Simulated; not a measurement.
## 1T-GeClBr under honeycomb BP, AB: gap against applied field, fitted and tested on a withheld row

System: 1T-GeClBr under honeycomb BP, AB, 1 Br, 1 Ge, 1 Cl, 1 P and 1 B in the cell. Cell as run: a = 3.341, b = 3.341, c = 24.811 Å, angles 90.0, 90.0, 120.0°, 5 atoms. From the study “Stack of 1T-GeClBr under honeycomb BP, shifted by a third of the diagonal in a perpendicular field”.

Method: plane-wave DFT, LDA, built-in PAW; response to a field along the normal, atoms held. The program's warnings: xc potential rough in thin density. Semilocal functionals give gaps that are too small, and excitons are not included. The field series itself is without spin-orbit coupling.

The smaller of the gaps on the path and on the k-mesh, counted as 0 under 0.03 eV.

Results; the value marked ? is withheld:

```csv
applied field (V/Å),gap (eV)
-0.2,0.8369
-0.1,?
0,0.8312
0.1,0.8266
0.2,0.8208
0.35,0.8092
```

**Question.** Choose a law, fit it, and give the withheld gap (applied field = -0.1 V/Å).

**Law.** A field shifts band edges to first order where they sit on different layers and to second order through mixing, so the gap is fitted as a parabola in the field. In symbols, E_g = c0 + c1 F + c2 F², with gap in eV.

**Fit.** Least squares on 5 rows gives c0 = 0.831316, c1 = -0.040553 and c2 = -0.064158.

```csv
applied field (V/Å),computed,fit,computed − fit
-0.2,0.8369,0.83686,0.00004
0,0.8312,0.83132,-0.00012
0.1,0.8266,0.82662,-0.00002
0.2,0.8208,0.82064,0.00016
0.35,0.8092,0.80926,-0.00006
```

The linear term is -0.0406 eV per V/Å and the quadratic one -0.0642 eV per (V/Å)².

**Prediction.** At applied field = -0.1 V/Å the law predicts 0.83473 eV. The computed value is 0.8346 eV, 0.00013 below the prediction (under 0.1 % of it). The row lies between fitted rows, so this is an interpolation. The miss is 1.4 times the rms residual of the fit, 0.00010.

Measured cost of this study's runs, whether or not they are used above (LDA, GeBPBrCl, 5 atoms, k-mesh 18×18×1, cutoff 420 eV), all on 4 threads of Arm Neoverse V1, shared host:

| run | runs | wall time |
| --- | --- | --- |
| SCF, bands and DOS | 2 | 22 s each |
| SCF and bands | 4 | 12 to 13 s each |

[Logs are printed without paths, hosts, clocks, repeated set-up lines and the standing remarks that a program may print on its own settings, such as how far it seeks lower states.]

[Hosts, paths, dates, database ids (printed as entryN), source tags and the programs' standing remarks are cut or masked in the printed files.]

[Maps of the electrostatic potential energy from the program leave out the sawtooth potential of an applied field or a dipole correction, so their vacuum need not be flat; planar profiles and work functions include it.]
